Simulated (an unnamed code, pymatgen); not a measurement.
**An unknown phase: cell and symmetry from its lines**

The list is the powder pattern of one crystalline phase, taken with neutrons of λ = 2.52 Å. It contains Zr, Ni, S and Li. Its calculated density is 3.57 g/cm³.

The pattern is calculated, not measured: kinematic powder neutron diffraction, constant wavelength, bound coherent scattering lengths of natural elements, Lorentz factor 1/(sin² θ cos θ), nuclear scattering alone (pymatgen; isotropic B of 1.14 Å² (Zr), 1.48 Å² (Ni), 1.63 Å² (S) and 1.99 Å² (Li)). Listed are lines of intensity 1 or more between 10° and 80°.

```tsv
2θ (°)	I
23.898	100.0
25.060	2.9
28.592	1.4
48.259	43.9
49.189	23.7
58.525	45.8
59.189	22.8
63.980	25.2
65.044	10.9
76.795	7.9
78.052	26.8
78.499	12.1
79.524	1.2
```

Find the lattice, the cell and the symmetry.

A cell with monoclinic axes accounts for every line: 1/d² = h²a*² + k²b*² + l²c*² + 2hl a*c* cos β*. Least squares over the listed lines gives a*² = 0.029646, b*² = 0.075617, c*² = 0.027000 and 2a*c* cos β* = 0.018239 Å⁻².

| 2θ (°) | 1/d² obs | hkl | 1/d² calc |
| --- | --- | --- | --- |
| 23.898 | 0.02700 | 001 | 0.02700 |
| 25.060 | 0.02965 | 100 | 0.02965 |
| 28.592 | 0.03841 | 1 0 -1 | 0.03841 |
| 48.259 | 0.10526 | 110 | 0.10526 |
| 49.189 | 0.10911 | 2 0 -1 | 0.10911 |
| 58.525 | 0.15050 | 111 | 0.15050 |
| 59.189 | 0.15363 | 2 0 -2 | 0.15363 |
| 63.980 | 0.17678 | 1 1 -2 | 0.17678 |
| 65.044 | 0.18206 | 201 | 0.18206 |
| 76.795 | 0.24300 | 003 | 0.24300 |
| 78.052 | 0.24974 | 112 | 0.24974 |
| 78.499 | 0.25215 | 2 0 -3 | 0.25215 |
| 79.524 | 0.25768 | 211 | 0.25768 |

Cell: a = 6.1353 Å, b = 3.6366 Å, c = 6.4290 Å, β = 108.80°; volume 135.8 Å³. Other choices of a and c in the same plane describe the same lattice.

In the true structure no condition holds for general hkl: the lattice is primitive. The space group sets no further condition on zones or rows. Absences alone leave P2, Pm and P2/m; intensities must choose among them. The listed lines don't settle it: they also obey conditions that the true group lacks (for one, 0k0: k=2n), since the lines that break them are weak, overlapped or out of range. Groups such as P2_1 and P2_1/m, each with conditions of its own, can't be excluded from this list.

The cell's mass is ρV/1.6605 = 292 u, which 1 × Li2ZrNiS4 (292.06 u each) matches.

The pattern was computed from this structure, Li₂ZrNiS₄, P2/m (no. 10):

| site | atom | x | y | z |
| --- | --- | --- | --- | --- |
| 1g | Zr | 1/2 | 0 | 1/2 |
| 1f | Ni | 0 | 1/2 | 1/2 |
| 2n | S | 0.7515 | 1/2 | 0.7437 |
| 2m | S | 0.2276 | 0 | 0.7268 |
| 1e | Li | 1/2 | 1/2 | 0 |
| 1a | Li | 0 | 0 | 0 |

The structure is made up (other elements in a known structure type) and was relaxed with DFT (PBE) in that symmetry; it need not be stable.

Measured cost of the runs behind these results (Li2ZrNiS4), all on 4 threads of Arm Neoverse V1, shared host:

| program | run | level | atoms | k-mesh | cutoff | wall time |
| --- | --- | --- | --- | --- | --- | --- |
| pymatgen | neutron powder pattern | – | – | – | – | 1.7 s |
| unnamed code | cell relaxation | PBE, spin-polarised | 8 | 5×7×5 | 420 eV | 61 s |

[Logs are printed without paths, hosts, clocks, repeated set-up lines and the standing remarks that a program may print on its own settings, such as how far it seeks lower states.]

[A formula made up here can match a known compound.]
